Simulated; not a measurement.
**SnSe2 (model cell, started as fluorite): phonons and vibrational spectra**

How does SnSe2 (model cell, started as fluorite) vibrate, and is this structure a minimum?

Calculated with an electronic-structure code; DFT PBEsol, scalar-relativistic, plane waves, PAW.

The structure was built from a prototype and need not be the compound's stable phase.

### Step 1. The structure

Symmetry: Fm-3m, No. 225, cubic system. The conventional cell has a = 6.351 Å, b = 6.351 Å, c = 6.351 Å, α = 90.00°, β = 90.00°, γ = 90.00°. Nearest to Sn lie 8 Se at 2.75 Å. Se has 4 Sn at 2.75 Å nearest. Farther neighbours and most contacts between anions are not listed.

### Step 2. Coarse relaxation

The start is far from rest, so a relaxation with loose tolerances brings it close first.

The input, input.yaml:

```yaml
crystal:
  lattice:
    - [0.0, 3.17554, 3.17554]
    - [3.17554, 0.0, 3.17554]
    - [3.17554, 3.17554, 0.0]
  atoms:
    - { symbol: Sn, position: [0.0, 0.0, 0.0] }
    - { symbol: Se, position: [0.25, 0.25, 0.25] }
    - { symbol: Se, position: [0.75, 0.75, 0.75] }
kpoints:
  mp_grid: { grid: [6, 6, 6] }
hamiltonian:
  xc: pbesol
scf:
  occupations: { method: gaussian, width: 0.1 }
output:
  forces: true
  stress: true
  eigenvalues: true
relax:
  adjacent_minimum: "off"
  f_tol: 0.05
  max_steps: 80
  cell: { stress_tol: 0.5 }
```

Started as:

```console
$ dft run input.yaml --threads 4 --pin off --max-ram 7168MiB --backend cpu --events-out ev --progress --plain --runs-dir out
```

Numbers of over 12 decimals in the logs are rounded to 6 here.

The program printed:

```text
The last accepted step is kept in <dir> (removed where the run ends without a failure and the disk answers)
Engine: dft, aarch64-unknown-linux-gnu
Pseudopotentials: kind: paw
Pseudopotential: Sn, paw, valence charge 14, recommended cutoff 420 eV (normal), Sn.paw
Pseudopotential: Se, paw, valence charge 16, recommended cutoff 420 eV (normal), Se.paw
Functional definition: PBEsol
  exchange = pbesol_x
[...]
--- Relaxed structure (4 steps of the walk, 4 accepted, 1 SCFs on fresh bases) ---
  F+E_penalty+E_count = -16797.95368051 eV   max|allowed force component| = 3.778e-17 eV/Å   (the final SCF, on the basis selected at the relaxed cell)
  cell:  # Å, volume = 77.1262 Å³
    - [0, 3.378501, 3.378501]
    - [3.378501, 0, 3.378501]
    - [3.378501, 3.378501, 0]
  atoms:
    - { symbol: Sn, position: [0, 0, 0] }
    - { symbol: Se, position: [0.25, 0.25, 0.25] }
    - { symbol: Se, position: [0.75, 0.75, 0.75] }
[key lines of the parts left out:]
SCF converged after 6 iterations
Free energy (F): -16797.953681 eV
Fermi energy:    8.640009 eV
P = ⅓ Tr σ = 0.0328 GPa (0.328 kbar)
```

Wall time 3.3 s (4 threads of Arm Neoverse V1, shared host); peak memory 0.38 GiB; 11 s of CPU time.

Relaxation path:

```
step  energy less that of the first step (eV)  largest force component (eV/Å)  pressure (GPa)  volume (Å³)
   1                                   0.0000                          0.0000           15.76        64.04
   2                                  -0.5173                          0.0000            2.68        73.88
   3                                  -0.5413                          0.0000            0.68        76.27
   4                                  -0.5430                          0.0000            0.06        77.13
  5*                                  -0.5456                          0.0000            0.03        77.13
```

Relaxation steps marked * repeat the geometry before them on a plane-wave basis chosen anew for their cell, so energy and pressure can jump there.

The run keeps the 48 symmetry operations that it works with, so distortions that break them were not tested.

```
conventional cell, symmetrised  before  after   change
                         a (Å)   6.351  6.757   +6.4 %
                         b (Å)   6.351  6.757   +6.4 %
                         c (Å)   6.351  6.757   +6.4 %
              volume (Å³/atom)   21.35  25.71  +20.4 %
```

The relaxed structure:

```cif
data_structure
_symmetry_space_group_name_H-M 'P 1'
_symmetry_Int_Tables_number 1
_cell_length_a 4.7779
_cell_length_b 4.7779
_cell_length_c 4.7779
_cell_angle_alpha 60.000
_cell_angle_beta 60.000
_cell_angle_gamma 60.000
_cell_volume 77.13
loop_
_atom_site_label
_atom_site_type_symbol
_atom_site_fract_x
_atom_site_fract_y
_atom_site_fract_z
_atom_site_occupancy
Sn1 Sn 0.00000 0.00000 0.00000 1
Se2 Se 0.25000 0.25000 0.25000 1
Se3 Se 0.75000 0.75000 0.75000 1
```

This step gave:

| Property | Result |
| --- | --- |
| pressure | 0.03284 GPa |
| volume per atom | 25.71 Å³ |
| gap on the k-mesh | 0 eV |

In this step the volume went from 21.35 to 25.71 Å³/atom.

### Step 3. Relaxation

The cell and atoms are relaxed, since residual forces and stress would shift the frequencies.

input.yaml, the sections that differ from step 2:

```yaml
crystal:
  lattice:
    - [0.0, 3.3785009082, 3.3785009082]
    - [3.3785009082, 0.0, 3.3785009082]
    - [3.3785009082, 3.3785009082, 0.0]
  atoms:
    - { symbol: Sn, position: [0.0, 0.0, 0.0] }
    - { symbol: Se, position: [0.25, 0.25, 0.25] }
    - { symbol: Se, position: [0.75, 0.75, 0.75] }
kpoints:
  mp_grid: { grid: [12, 12, 12] }
relax:
  adjacent_minimum: "off"
  f_tol: 0.005
  max_steps: 80
  cell: { stress_tol: 0.05 }
# hamiltonian, scf, output: as in step 2
```

The program printed:

```text
[...]
Crystal: 3 atoms, lattice volume = 77.126 Å³
Basis set: ecut = 420 eV, 1459 PW (Γ), exchange–correlation on 64×64×64 points (8 copies of the dense FFT grid, shifted against one another)
Bands: 28, of which v1, the nominal top of the filled ones, is band 23 counted from 1 (22 counted from 0)
Symmetry: 48 space group operations
[...]
k-points: 72 of 1728
[...]
--- Relaxed structure (1 steps of the walk, 1 accepted, 1 SCFs on fresh bases) ---
[...]
cell:  # Å, volume = 77.1262 Å³
    - [0.0, 3.3785009082, 3.3785009082]
    - [3.3785009082, 0.0, 3.3785009082]
    - [3.3785009082, 3.3785009082, 0.0]
  atoms:
    - { symbol: Sn, position: [0.0, 0.0, 0.0] }
    - { symbol: Se, position: [0.25, 0.25, 0.25] }
    - { symbol: Se, position: [0.750000, 0.750000, 0.750000] }
[key lines of the parts left out:]
SCF converged after 5 iterations
Free energy (F): -16797.968564 eV
Fermi energy:    8.625648 eV
P = ⅓ Tr σ = -0.0130 GPa (-0.130 kbar)
```

Wall time 5 s (4 threads); peak memory 0.47 GiB; 19 s of CPU time.

Little changed from the start: no atom moved by 0.005 Å and no cell edge by 0.1 %.

This step gave:

```
pressure : -0.01296 GPa
```

In this step the volume went from 25.71 to 25.71 Å³/atom.

### Step 4. Relaxing to small forces for the phonons

Phonons need a cell at rest on their own settings, so the relaxation is repeated with tight tolerances on forces and stress on the k mesh and occupations of the first response run.

input.yaml, the sections that differ from step 3:

```yaml
scf:
  occupations: { method: methfessel_paxton, width: 0.2 }
relax:
  adjacent_minimum: "off"
  f_tol: 0.001
  max_steps: 60
  cell: { stress_tol: 0.01 }
# crystal, kpoints, hamiltonian, output: as in step 3
```

The program printed:

```text
[...]
Crystal: 3 atoms, lattice volume = 77.126 Å³
Basis set: ecut = 420 eV, 1459 PW (Γ), exchange–correlation on 64×64×64 points (8 copies of the dense FFT grid, shifted against one another)
Bands: 28, of which v1, the nominal top of the filled ones, is band 23 counted from 1 (22 counted from 0)
Symmetry: 48 space group operations
[...]
k-points: 72 of 1728
[...]
k-point 71: bands = [... 19 lower, 5.7244, 5.7244, 8.3946, 9.0710, 9.1186, 11.9467, 13.2431, 13.2431, ... 1 higher]
--- Relaxed structure (3 steps of the walk, 3 accepted, 1 SCFs on fresh bases) ---
[...]
cell:  # Å, volume = 77.0798 Å³
    - [0, 3.377823, 3.377823]
    - [3.377823, 0, 3.377823]
    - [3.377823, 3.377823, 0]
  atoms:
    - { symbol: Sn, position: [0, 0, 0] }
    - { symbol: Se, position: [0.25, 0.25, 0.25] }
    - { symbol: Se, position: [0.750000, 0.750000, 0.750000] }
[key lines of the parts left out:]
SCF converged after 4 iterations
Free energy (F): -16797.960648 eV
Fermi energy:    8.633486 eV
P = ⅓ Tr σ = 0.0000 GPa (0.000 kbar)
```

Run time: 8.8 s. Hardware: 4 threads; peak memory 0.47 GiB.

Little changed from the start: no atom moved by 0.005 Å and no cell edge by 0.1 %.

Numbers from this step:

```
pressure        : 2.06e-6 GPa
volume per atom : 25.69 Å³
```

The forces vanish by symmetry and the pressure is 0.000 GPa, within the tolerances set. The cell now holds 25.69 Å³/atom.

### Step 5. Zone-centre response

The zone centre comes first: it holds the modes that light can see, as far as symmetry allows. No field response is asked, since the mesh shows no gap.

input.yaml, the sections that differ from step 4:

```yaml
crystal:
  lattice:
    - [0.0, 3.377823094, 3.377823094]
    - [3.377823094, 0.0, 3.377823094]
    - [3.377823094, 3.377823094, 0.0]
  atoms:
    - { symbol: Sn, position: [0.0, 0.0, 0.0] }
    - { symbol: Se, position: [0.25, 0.25, 0.25] }
    - { symbol: Se, position: [0.75, 0.75, 0.75] }
output:
  eigenvalues: true
phonons:
  method: dfpt
# kpoints, hamiltonian, scf: as in step 4
# relax: removed
```

The program printed:

```text
zone centre: on kpoints.mp_grid the ground state, and the responses unless they are solved on pairs of k-points, stand on 163 of the mesh's 1728 k-points, reduced under 8 symmetry operations, with k and −k counted as one. Each operation leaves every solved displacement unchanged or reverses it
[...]
Crystal: 3 atoms, lattice volume = 77.080 Å³
Basis set: ecut = 420 eV, 1459 PW (Γ), exchange–correlation on 64×64×64 points (8 copies of the dense FFT grid, shifted against one another)
Bands: 28, of which v1, the nominal top of the filled ones, is band 23 counted from 1 (22 counted from 0)
Symmetry: 48 space group operations
k-points: 163 of 1728 (irreducible under 8 space group operations, time reversal used)
[...]
SCF iter   1: F=—  HF=-16797.963548 eV  |F-HF|=—  |Δ(HF+E_count)|=         —  Δρ=2.97e-3  dr2=7.02e-3  ethr=1.77e-3  ⟨swp⟩=5.6  Hψ=18538  notcnv=0
[...]
SCF iter   9: F=-16797.960648 eV  HF=-16797.960648 eV  |F-HF|=3.64e-12  |Δ(HF+E_count)|=  1.09e-11  S|Δr|=    0.00e0  Δρ=3.75e-8  dr2=9.66e-13  ethr=1.00e-12  ⟨swp⟩=6.0  Hψ=20087  notcnv=0
SCF 1 converged in 9 iterations: F = -16797.960648 eV  dr2 = 9.66e-13
[...]
DFPT response loops at Γ: preconditioner auto → Kerker (q_TF=auto, 2.503 Å⁻¹) (partly filled bands, converged f_vac=0.084); β = 1.00, the filter's whole step (`scf.mixing.beta` (0.50) is not read by the response loops under this deck's `scf.mixing.preconditioner`; to damp them name `kerker` or `kerker_dos`, under which they read `scf.mixing.beta`, and type it under 1.00, their step now; both keys bind the ground state too); Broyden in place of MSR1
SCF converged after 9 iterations
[...]
Free energy (F): -16797.960648 eV
[...]
Internal energy: -16797.958798 eV  (E = F + TS)
E sigma→0 (E₀):  -16797.960186 eV
Entropy (-TS):   -0.001850 eV (-0.617 meV/atom)
Fermi energy:    8.633486 eV
[...]
--- Band table (eV; the first three rows and the last of 163) ---
  k-point 0: bands = [... 19 lower, 5.6823, 5.6823, 7.1161, 7.1161, 7.1161, 10.5741, 10.5741, 10.5741, ... 1 higher]
  k-point 1: bands = [... 19 lower, 5.6465, 5.6465, 7.0875, 7.0875, 7.6355, 10.6060, 10.6529, 10.6529, ... 1 higher]
  k-point 2: bands = [... 19 lower, 5.5602, 5.5602, 6.9930, 6.9930, 8.4868, 10.8589, 10.9082, 10.9082, ... 1 higher]
  k-point 162: bands = [... 19 lower, 5.7244, 5.7244, 8.3946, 9.0710, 9.1186, 11.9467, 13.2431, 13.2431, ... 1 higher]
--- Phonons (Γ-DFPT): 2 representative perturbations + reference, on 163 of 1728 k-points (Σ response iterations 6) ---
  k mesh reduced under 8 symmetry operations, with k and −k counted as one. Each operation leaves every solved displacement unchanged or reverses it
  ASR residual: 1.077e-4 → 0.000e0 eV/Å²; symmetrization residual: 1.408e-5 eV/Å²
  ASR residual per site (eV/Å²): 1.08e-4 1.24e-5 1.24e-5
  Γ frequencies (cm⁻¹): 0.00 0.00 0.00 90.41 90.41 90.41 91.04 91.04 91.04
  non-analytic LO–TO correction: not included (Born effective charges unavailable; polar crystals: no LO–TO splitting at Γ)
```

Run time: 28 s. Hardware: 4 threads; peak memory 1.4 GiB; 1.8 min of CPU time.

Numbers from this step:

| Property | Result |
| --- | --- |
| sum-rule residual before enforcement | 1.08e-4 eV/Å² |
| point group | m-3m |
| highest optical mode at the zone centre (no LO-TO term) | 91.04 cm⁻¹ |
| lowest optical zone-centre mode | 90.41 cm⁻¹ |

Patterns of degenerate modes are one choice out of their space. The modes at Γ (shares of kinetic energy by element, %):

```
mode  frequency (cm⁻¹)  symmetry  Sn %  Se %
   1               0.0  acoustic    43    57
   2               0.0  acoustic    43    57
   3               0.0  acoustic    43    57
   4              90.4       T1u    57    43
   5              90.4       T1u    57    43
   6              90.4       T1u    57    43
   7              91.0       T2g     0   100
   8              91.0       T2g     0   100
   9              91.0       T2g     0   100
```

Displacements in mode 6 (90.4 cm⁻¹), the largest set to 1:
```
Sn1  0.00  1.00  0.00
Se2  0.00 -0.75  0.00
Se3  0.00 -0.75  0.00
```

Displacements in mode 8 (91.0 cm⁻¹), the largest set to 1:
```
Sn1  0.00  0.00  0.00
Se2  0.25  1.00 -0.56
Se3 -0.25 -1.00  0.56
```

Before it was imposed, the acoustic sum rule was missed by 1.1e-4 eV/Å². Small misses are needed for a sound result but don't prove that mesh and cutoff are converged. The lowest optical mode is real, 90.4 cm⁻¹.

(Continued in part 2 of 2.)

[Logs are printed without paths, hosts, clocks, repeated set-up lines and the standing remarks that a program may print on its own settings, such as how far it seeks lower states.]

[Hosts, paths, dates, database ids (printed as entryN), source tags and the programs' standing remarks are cut or masked in the printed files.]
